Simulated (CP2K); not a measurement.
## Inner-shell spectrum of 1,1-difluoroethane

Aim: the absorption lines of gas-phase 1,1-difluoroethane (C K and F K edges), atom by atom, and how they depend on functional, basis and the core-level correction.

Method: linear-response TDDFT with core-valence separation, all-electron GAPW, in CP2K 2026.2.

## Step 1: The structure

Bond lengths: C1–C2 1.508 Å, C2–F3 1.355 Å, C2–F4 1.355 Å, C1–H5 1.095 Å, C1–H6 1.094 Å, C1–H7 1.094 Å, C2–H8 1.093 Å. Angles: C1–C2–F3 109.5°, C1–C2–F4 109.5°, C1–C2–H8 112.5°, F3–C2–F4 106.9°, F3–C2–H8 109.1°, F4–C2–H8 109.1°, C2–C1–H5 110.2°, C2–C1–H6 110.8°, C2–C1–H7 110.8°, H5–C1–H6 107.8°, H5–C1–H7 107.8°, H6–C1–H7 109.4°.

## Step 2: Geometry

The start structure is a rough guess, built from the bonding pattern.

Input file run.inp:

```
&GLOBAL
  PROJECT mol
  RUN_TYPE GEO_OPT
  PRINT_LEVEL LOW
  PREFERRED_DIAG_LIBRARY SCALAPACK
&END GLOBAL
&MOTION
  &GEO_OPT
    OPTIMIZER BFGS
    MAX_ITER 60
    MAX_FORCE 6.0E-4
    MAX_DR 6.0E-3
    RMS_DR 3.0E-3
  &END GEO_OPT
&END MOTION
&FORCE_EVAL
  &DFT
    BASIS_SET_FILE_NAME BASIS_MOLOPT_UZH
    POTENTIAL_FILE_NAME POTENTIAL_UZH
    CHARGE 0
    &MGRID
      CUTOFF 320
      REL_CUTOFF 40
    &END MGRID
    &SCF
      EPS_SCF 1.0E-6
      MAX_SCF 60
    &END SCF
    &XC
      &XC_FUNCTIONAL PBE
      &END XC_FUNCTIONAL
    &END XC
  &END DFT
  &SUBSYS
    &CELL
      ABC 10 10 10
      PERIODIC XYZ
    &END CELL
    &TOPOLOGY
      &CENTER_COORDINATES
      &END CENTER_COORDINATES
    &END TOPOLOGY
    &COORD
      C    -0.761000   -0.153300    0.014300
      C     0.717500    0.135200    0.072400
      F     1.385500   -0.765000   -0.689600
      F     0.962000    1.358000   -0.458800
      H    -1.114300   -0.111300   -1.020800
      H    -0.976700   -1.153400    0.400800
      H    -1.323800    0.586900    0.590000
      H     1.110800    0.102900    1.091700
    &END COORD
    &KIND C
      BASIS_SET TZV2P-MOLOPT-PBE-GTH-q4
      POTENTIAL GTH-PBE-q4
    &END KIND
    &KIND F
      BASIS_SET TZV2P-MOLOPT-PBE-GTH-q7
      POTENTIAL GTH-PBE-q7
    &END KIND
    &KIND H
      BASIS_SET TZV2P-MOLOPT-PBE-GTH-q1
      POTENTIAL GTH-PBE-q1
    &END KIND
  &END SUBSYS
&END FORCE_EVAL
```

Launch:

```sh
OMP_NUM_THREADS=2 cp2k.psmp -i run.inp -o run.out
```

Numbers of over 12 decimals in the logs are rounded to 6 here.

Output:

```text
 [... set-up and first SCF ...]
    12 DIIS/Diag.  0.89E-06    0.3     0.00000087       -62.2527217892 -8.43E-11
  *** SCF run converged in    12 steps ***
  Electronic density on regular grids:        -26.0000014500       -0.0000014500
  Core density on regular grids:               25.9999999989       -0.0000000011
  Total charge density on r-space grids:       -0.0000014511
  Total charge density g-space grids:          -0.0000014511
  Overlap energy of the core charge distribution:               1.18243e-06
[...]
Total charge density on r-space grids:        0.0000006408
  Total charge density g-space grids:           0.0000006408
  Overlap energy of the core charge distribution:               1.05541e-06
  Self energy of the core charge distribution:               -160.995204
  Core Hamiltonian energy:                                     46.530354
  Hartree energy:                                              66.440814
  Exchange-correlation energy:                                -14.231741
  Total energy:                                               -62.255777
 ENERGY| Total FORCE_EVAL ( QS ) energy [hartree]            -62.255777
```

Run time: 55 s. Hardware: 2 threads of Arm Neoverse V2, shared host; peak memory 0.55 GiB.

The optimisation converged. Bond lengths (Å): C1–C2 1.506, C2–F3 1.393, C2–F4 1.392, C–H 1.097 to 1.101.

## Step 3: C K edge, PBEh(45%), aug-cc-pVDZ

One atom of each bonding pattern is excited: C1 (bonded to C and 3 H) and C2 (bonded to C, 2 F and H).

Input file run.inp:

```
&GLOBAL
  PROJECT mol
  RUN_TYPE ENERGY
  PRINT_LEVEL LOW
  PREFERRED_DIAG_LIBRARY SCALAPACK
&END GLOBAL
&FORCE_EVAL
  &DFT
    BASIS_SET_FILE_NAME EMSL_BASIS_SETS
    POTENTIAL_FILE_NAME POTENTIAL
    AUTO_BASIS RI_XAS MEDIUM
    CHARGE 0
    &MGRID
      CUTOFF 300
      REL_CUTOFF 50
      NGRIDS 5
    &END MGRID
    &QS
      METHOD GAPW
    &END QS
    &POISSON
      PERIODIC NONE
      PSOLVER WAVELET
    &END POISSON
    &SCF
      SCF_GUESS ATOMIC
      EPS_SCF 1.0E-07
      MAX_SCF 60
    &END SCF
    &XC
      &XC_FUNCTIONAL
        &HYB_GGA_XC_PBEH
          _BETA 0.45
        &END HYB_GGA_XC_PBEH
      &END XC_FUNCTIONAL
      &HF
        FRACTION 0.45
        &MEMORY
          MAX_MEMORY 3600
        &END MEMORY
      &END HF
    &END XC
    &XAS_TDP
      &DONOR_STATES
        DEFINE_EXCITED BY_INDEX
        ATOM_LIST 1 2
        STATE_TYPES 1s 1s
        N_SEARCH 4
        LOCALIZE
      &END DONOR_STATES
      TAMM_DANCOFF T
      N_EXCITED 30
      GRID C 150 200
      &KERNEL
        RI_REGION 3
        &XC_FUNCTIONAL
          &HYB_GGA_XC_PBEH
            _BETA 0.45
          &END HYB_GGA_XC_PBEH
        &END XC_FUNCTIONAL
        &EXACT_EXCHANGE
          FRACTION 0.45
        &END EXACT_EXCHANGE
      &END KERNEL
    &END XAS_TDP
    &LOCALIZE
    &END LOCALIZE
  &END DFT
  &SUBSYS
    &CELL
      ABC 11 11 11
      PERIODIC NONE
    &END CELL
    &TOPOLOGY
      &CENTER_COORDINATES
      &END CENTER_COORDINATES
    &END TOPOLOGY
    &COORD
      C    -0.780352   -0.149924    0.010069
      C     0.699244    0.121590    0.072784
      F     1.406454   -0.799413   -0.697102
      F     0.978063    1.377300   -0.458523
      H    -1.122563   -0.097204   -1.030790
      H    -0.998165   -1.145664    0.415194
      H    -1.315825    0.601114    0.604268
      H     1.133144    0.092200    1.084099
    &END COORD
    &KIND C
      BASIS_SET aug-cc-pVDZ
      POTENTIAL ALL
    &END KIND
    &KIND F
      BASIS_SET aug-cc-pVDZ
      POTENTIAL ALL
    &END KIND
    &KIND H
      BASIS_SET aug-cc-pVDZ
      POTENTIAL ALL
    &END KIND
  &END SUBSYS
&END FORCE_EVAL
```

Output:

```text
[banner, memory and clock lines left out]
 [... set-up lines ...]
 [... banner ...]
 TOTAL NUMBERS AND MAXIMUM NUMBERS
  Total number of            - Atomic kinds:                                   3
                             - Atoms:                                          8
                             - Shell sets:                                    52
                             - Shells:                                        56
                             - Primitive Cartesian functions:                 96
                             - Cartesian basis functions:                    136
                             - Spherical basis functions:                    128
  Maximum angular momentum of the orbital basis functions:                     2
 SCF PARAMETERS         Density guess:                                    ATOMIC
                        max_scf:                                              60
                        max_scf_history:                                       0
                        max_diis:                                              4
                        eps_scf:                                        1.00E-07
                        eps_scf_history:                                0.00E+00
                        eps_diis:                                       1.00E-01
                        eps_eigval:                                     1.00E-05
                        level_shift [a.u.]:                             0.000000
                        Mixing method:                           DIRECT_P_MIXING
                        No outer SCF
 Extrapolation method: initial_guess
 Number of electrons:                                                         34
 Number of occupied orbitals:                                                 17
 Number of molecular orbitals:                                                17
 Number of orbital functions:                                                128
 Number of independent orbital functions:                                    128
 SCF WAVEFUNCTION OPTIMIZATION
  Step     Update method      Time    Convergence         Total energy    Change
     1 P_Mix/Diag. 0.40E+00    4.4     0.47252316      -278.6794551461 -2.79E+02
     2 P_Mix/Diag. 0.40E+00    1.1     0.30438767      -278.3261375267  3.53E-01
     3 P_Mix/Diag. 0.40E+00    1.1     0.18791254      -278.1826228150  1.44E-01
     4 P_Mix/Diag. 0.40E+00    1.1     0.11419265      -278.1233570763  5.93E-02
     5 P_Mix/Diag. 0.40E+00    1.1     0.06901014      -278.0978027235  2.56E-02
     6 DIIS/Diag.  0.49E-02    1.1     0.04205657      -278.0861878275  1.16E-02
     7 DIIS/Diag.  0.65E-03    1.1     0.00013620      -278.0743188514  1.19E-02
     8 DIIS/Diag.  0.76E-03    1.1     0.00068663      -278.0743184166  4.35E-07
     9 DIIS/Diag.  0.83E-03    1.1     0.00070597      -278.0743189508 -5.34E-07
    10 DIIS/Diag.  0.95E-04    1.1     0.00004546      -278.0743200220 -1.07E-06
    11 DIIS/Diag.  0.52E-04    1.1     0.00001425      -278.0743200282 -6.24E-09
    12 DIIS/Diag.  0.81E-05    1.1     0.00000358      -278.0743200303 -2.05E-09
    13 DIIS/Diag.  0.39E-05    1.1     0.00000104      -278.0743200303 -4.27E-11
    14 DIIS/Diag.  0.56E-06    1.1     0.00000036      -278.0743200303 -6.93E-12
    15 DIIS/Diag.  0.24E-06    1.1     0.00000013      -278.0743200303 -5.12E-13
    16 DIIS/Diag.  0.13E-06    1.1     0.00000005      -278.0743200303 -2.27E-13
  *** SCF run converged in    16 steps ***
  Electronic density on regular grids:        -24.1018306274        9.8981693726
  Core density on regular grids:               34.0000000000        0.0000000000
  Hard and soft densities (Lebedev):         -126.1856085171     -116.2874412404
  Total Rho_soft + Rho1_hard - Rho1_soft      -33.9999979041
  Total charge density (r-space):               0.0000020959
  Total Rho_soft + Rho0_soft (g-space):         0.0000018802
  Overlap energy of the core charge distribution:               2.96677e-06
  Self energy of the core charge distribution:               -272.994168
  Core Hamiltonian energy:                                    -22.252397
  Hartree energy:                                              65.657068
  Exchange-correlation energy:                                 -7.042723
  Hartree-Fock Exchange energy:                               -14.341688
  GAPW| Exc from hard and soft atomic rho1:                   -11.591092
  GAPW| local Eh = 1 center integrals:                        -15.509322
  Total energy:                                              -278.074320
  !===========================================================================!
  !                              XAS TDP                                      !
  !    Starting TDDFPT driven X-rays absorption spectroscopy calculations     !
  !===========================================================================!
  # Create and initialize the XAS_TDP environment
 LOCALIZE| The spread relative to a set of orbitals is computed
 LOCALIZE| Orbitals to be localized: Those with index between          1 and        4
 LOCALIZE| Spread defined by the Berry phase operator
 LOCALIZE| Optimal unitary transformation generated by Jacobi algorithm
  XAS_TDP| Reference calculation: Restricted Closed-Shell Kohn-Sham
  XAS_TDP| Tamm-Dancoff Approximation (TDA): On
  XAS_TDP| Transition Dipole Representation: VELOCITY
  XAS_TDP| EPS_PGF_XAS: 1.0E-05 (= EPS_PGF_ORB)
  XAS_TDP| EPS_FILTER: 1.0E-10
  XAS_TDP| Radial Grid(s) Info: Kind,  na,  nr
                                   C, 150, 200
  XAS_TDP| RI Region's Radius:  3.00 Ang
  XAS_TDP| XC Kernel Functional(s) used for the kernel:
 [... set-up lines ...]
  XAS_TDP| Exact Exchange Kernel: Yes
  EXACT_EXCHANGE| Scale: 0.450
  EXACT_EXCHANGE| Potential : Coulomb
  EXACT_EXCHANGE| EPS_SCREENING: 1.0E-08
  XAS_TDP| Overlap matrix occupation:  1.00
  # Localizing core orbitals for better identification
    Spread Functional     sum_in -w_i ln(|z_in|^2)    sum_in w_i(1-|z_in|^2)
                          sum_in w_i(1-|z_in|^2)/n
    Initial Spread (Berry) :                 0.3155548494        0.3151371158
                                             0.0787842789
    Localization by iterative Jacobi rotation
    Localization  for spin   1 converged in      1 iterations
    Spread Functional     sum_in -w_i ln(|z_in|^2)    sum_in w_i(1-|z_in|^2)
                          sum_in w_i(1-|z_in|^2)/n
    Total Spread (Berry) :                   0.2803000061        0.2799525196
                                             0.0699881299
  # Diagonalize localized MOs wrt the KS matrix in the subspace of each excited
    atom for better donor state identification.
  # Assign the relevant subset of the    4  lowest energy MOs to excited atoms
                    Associated    Associated        Distance to   MO spread (Ang^2)
  Spin  MO index    atom index     atom kind    MO center (Ang)   -w_i ln(|z_ij|^2)
     1         3             2             C          1.597E-04           2.752E-02
     1         4             1             C          6.176E-06           2.757E-02
  # Integrating the xc kernel on the atomic grids ...
      Excited atom, natoms in RI_REGION:
                 1                    8
                 2                    8
  # Computing the RI 3-center Coulomb integrals ...
  # Computing the RI 3-center Exchange integrals for batch    1(/   1) of 2 atoms of kind: C
  # Start of calculations for donor state of type 1s for atom   1 of kind C
    The following localized MO(s) have been associated with the donor state(s)
    based on the overlap with the components of a minimal STO basis:
                                             Spin   MO index     overlap(sum)
                                                1          4          0.99165
    The next best overlap for spin 1 is 0.00000 for MO with index    1
    Mulliken population analysis retricted to the associated MO(s) yields:
                                                  Spin  MO index     charge
                                                     1         4      0.991
    Calculations done:
    First singlet XAS excitation energy (eV):                284.071137
  # Start of calculations for donor state of type 1s for atom   2 of kind C
    The following localized MO(s) have been associated with the donor state(s)
    based on the overlap with the components of a minimal STO basis:
                                             Spin   MO index     overlap(sum)
                                                1          3          0.99349
    The next best overlap for spin 1 is 0.00000 for MO with index    1
    Mulliken population analysis retricted to the associated MO(s) yields:
                                                  Spin  MO index     charge
                                                     1         3      0.993
    Calculations done:
    First singlet XAS excitation energy (eV):                287.379251
  !===========================================================================!
  !     End of TDDFPT driven X-rays absorption spectroscopy calculations      !
  !===========================================================================!
 ENERGY| Total FORCE_EVAL ( QS ) energy [hartree]           -278.074320
```

Elapsed: 29 s, on 2 threads; peak memory 1.2 GiB.

128 basis functions. The leading line of an atom is its first one with 35 % of the strongest within 2.5 eV of its lowest line over the strength cut. The first lines with a strength over 0.0015, states within 0.01 eV together:

| atom | energy (eV) | states | strength, one atom |
| --- | --- | --- | --- |
| C1 (bonded to C and 3 H) | 284.07 | 1 | 0.0081 |
|  | 284.83 | 1 | 0.0168 |
|  | 284.84 | 1 | 0.0252 |
|  | 285.41 | 1 | 0.0076 |
|  | 286.24 | 1 | 0.0048 |
|  | 287.10 | 1 | 0.0052 |
|  | 287.20 | 1 | 0.0064 |
| C2 (bonded to C, 2 F and H) | 287.38 | 1 | 0.0763 |
|  | 287.85 | 1 | 0.0494 |
|  | 288.82 | 1 | 0.0240 |
|  | 289.44 | 1 | 0.0016 |
|  | 290.64 | 1 | 0.0162 |
|  | 290.89 | 1 | 0.0119 |
|  | 291.52 | 1 | 0.0087 |

On this uncorrected scale the thresholds (GW2X ionisation energy less its shift, from the run below) lie at C1 286.4 and C2 290.6 eV; lines above them are discretised continuum.

Broadened with Gaussians of full width 0.5 eV, alike atoms added (oscillator strength per eV; rows of zeros left out):

```csv
E (eV),sum,C1,C2
283.75,0.005,0.005,0.000
284.00,0.014,0.014,0.000
284.25,0.012,0.012,0.000
284.50,0.025,0.025,0.000
284.75,0.072,0.072,0.000
285.00,0.061,0.061,0.000
285.25,0.023,0.023,0.000
285.50,0.014,0.014,0.000
285.75,0.006,0.006,0.000
286.00,0.007,0.007,0.000
286.25,0.011,0.011,0.000
286.50,0.005,0.005,0.000
286.75,0.007,0.005,0.002
287.00,0.051,0.021,0.030
287.25,0.160,0.040,0.121
287.50,0.191,0.046,0.145
287.75,0.152,0.038,0.114
288.00,0.103,0.028,0.075
288.25,0.044,0.026,0.018
288.50,0.055,0.040,0.015
288.75,0.072,0.030,0.042
289.00,0.040,0.007,0.032
289.25,0.009,0.001,0.008
289.50,0.004,0.001,0.003
289.75,0.003,0.000,0.002
290.00,0.003,0.000,0.003
290.25,0.009,0.002,0.007
290.50,0.031,0.002,0.029
290.75,0.045,0.001,0.044
291.00,0.028,0.001,0.028
291.25,0.023,0.007,0.016
291.50,0.049,0.022,0.027
291.75,0.041,0.018,0.022
292.00,0.014,0.006,0.009
292.25,0.014,0.006,0.008
292.50,0.042,0.020,0.022
292.75,0.080,0.044,0.036
293.00,0.079,0.059,0.020
293.25,0.039,0.029,0.011
293.50,0.015,0.006,0.009
293.75,0.012,0.005,0.007
294.00,0.016,0.003,0.013
294.25,0.015,0.002,0.014
294.50,0.008,0.003,0.005
```

## Step 4: GW2X correction, C K edge

Changed: GW2X switched on. The orbitals of the earlier run with this functional and basis are copied in, so most of the SCF is skipped.

Edit run.inp of step 3 so:

```diff
@@ -25,3 +25,3 @@
     &SCF
-      SCF_GUESS ATOMIC
+      SCF_GUESS RESTART
       EPS_SCF 1.0E-07
@@ -64,2 +64,4 @@
       &END KERNEL
+      &GW2X
+      &END GW2X
     &END XAS_TDP
```

Output:

```text
 [... SCF ...]
 Total energy:                                              -278.074320
 [...]
  # Start of calculations for donor state of type 1s for atom   1 of kind C
    The following localized MO(s) have been associated with the donor state(s)
    based on the overlap with the components of a minimal STO basis:
                                             Spin   MO index     overlap(sum)
                                                1          4          0.99165
    The next best overlap for spin 1 is 0.00000 for MO with index    1
    Mulliken population analysis retricted to the associated MO(s) yields:
                                                  Spin  MO index     charge
                                                     1         4      0.991
    - GW2X correction for donor MO with spin  1 and MO index    4:
                             iteration                convergence (eV)
                                     1                       11.224786
                                     2                        1.181380
                                     3                        0.006594
      Final GW2X shift for this donor MO (eV):   6.680656
    Calculations done:
    First singlet XAS excitation energy (eV):                290.751796
    Ionization potentials for XPS (GW2X):                    293.031446
  # Start of calculations for donor state of type 1s for atom   2 of kind C
    The following localized MO(s) have been associated with the donor state(s)
    based on the overlap with the components of a minimal STO basis:
                                             Spin   MO index     overlap(sum)
                                                1          3          0.99349
    The next best overlap for spin 1 is 0.00000 for MO with index    1
    Mulliken population analysis retricted to the associated MO(s) yields:
                                                  Spin  MO index     charge
                                                     1         3      0.993
    - GW2X correction for donor MO with spin  1 and MO index    3:
                             iteration                convergence (eV)
                                     1                       11.049798
                                     2                        0.993933
                                     3                        0.004260
      Final GW2X shift for this donor MO (eV):   7.024132
    Calculations done:
    First singlet XAS excitation energy (eV):                294.403380
    Ionization potentials for XPS (GW2X):                    297.595341
  !===========================================================================!
  !     End of TDDFPT driven X-rays absorption spectroscopy calculations      !
  !===========================================================================!
 ENERGY| Total FORCE_EVAL ( QS ) energy [hartree]           -276.969235
```

The job ended after 13 s (2 threads; peak memory 1.2 GiB; 23 s of CPU time).

The closing ENERGY line (-276.969 Ha) differs from the SCF total energy (-278.074 Ha); it is printed after the GW2X step and isn't used here.

Against PBEh(45%) in aug-cc-pVDZ, the leading lines move by +6.68 eV (C1, to 291.51) and +7.02 eV (C2, to 294.40).

| atom | GW2X shift (eV) | core ionisation energy (eV) | leading line (eV) | term value (eV) |
| --- | --- | --- | --- | --- |
| C1 | 6.68 | 293.03 | 291.51 | 1.52 |
| C2 | 7.02 | 297.60 | 294.40 | 3.20 |

(Part 1 of 2 ends here.)

[Banner, clock and machine lines of the logs are left out without a mark of their own.]

[Logs are printed without paths, hosts, clocks, repeated set-up lines and the standing remarks that a program may print on its own settings, such as how far it seeks lower states.]

[Hosts, paths, dates, database ids (printed as entryN), source tags and the programs' standing remarks are cut or masked in the printed files.]
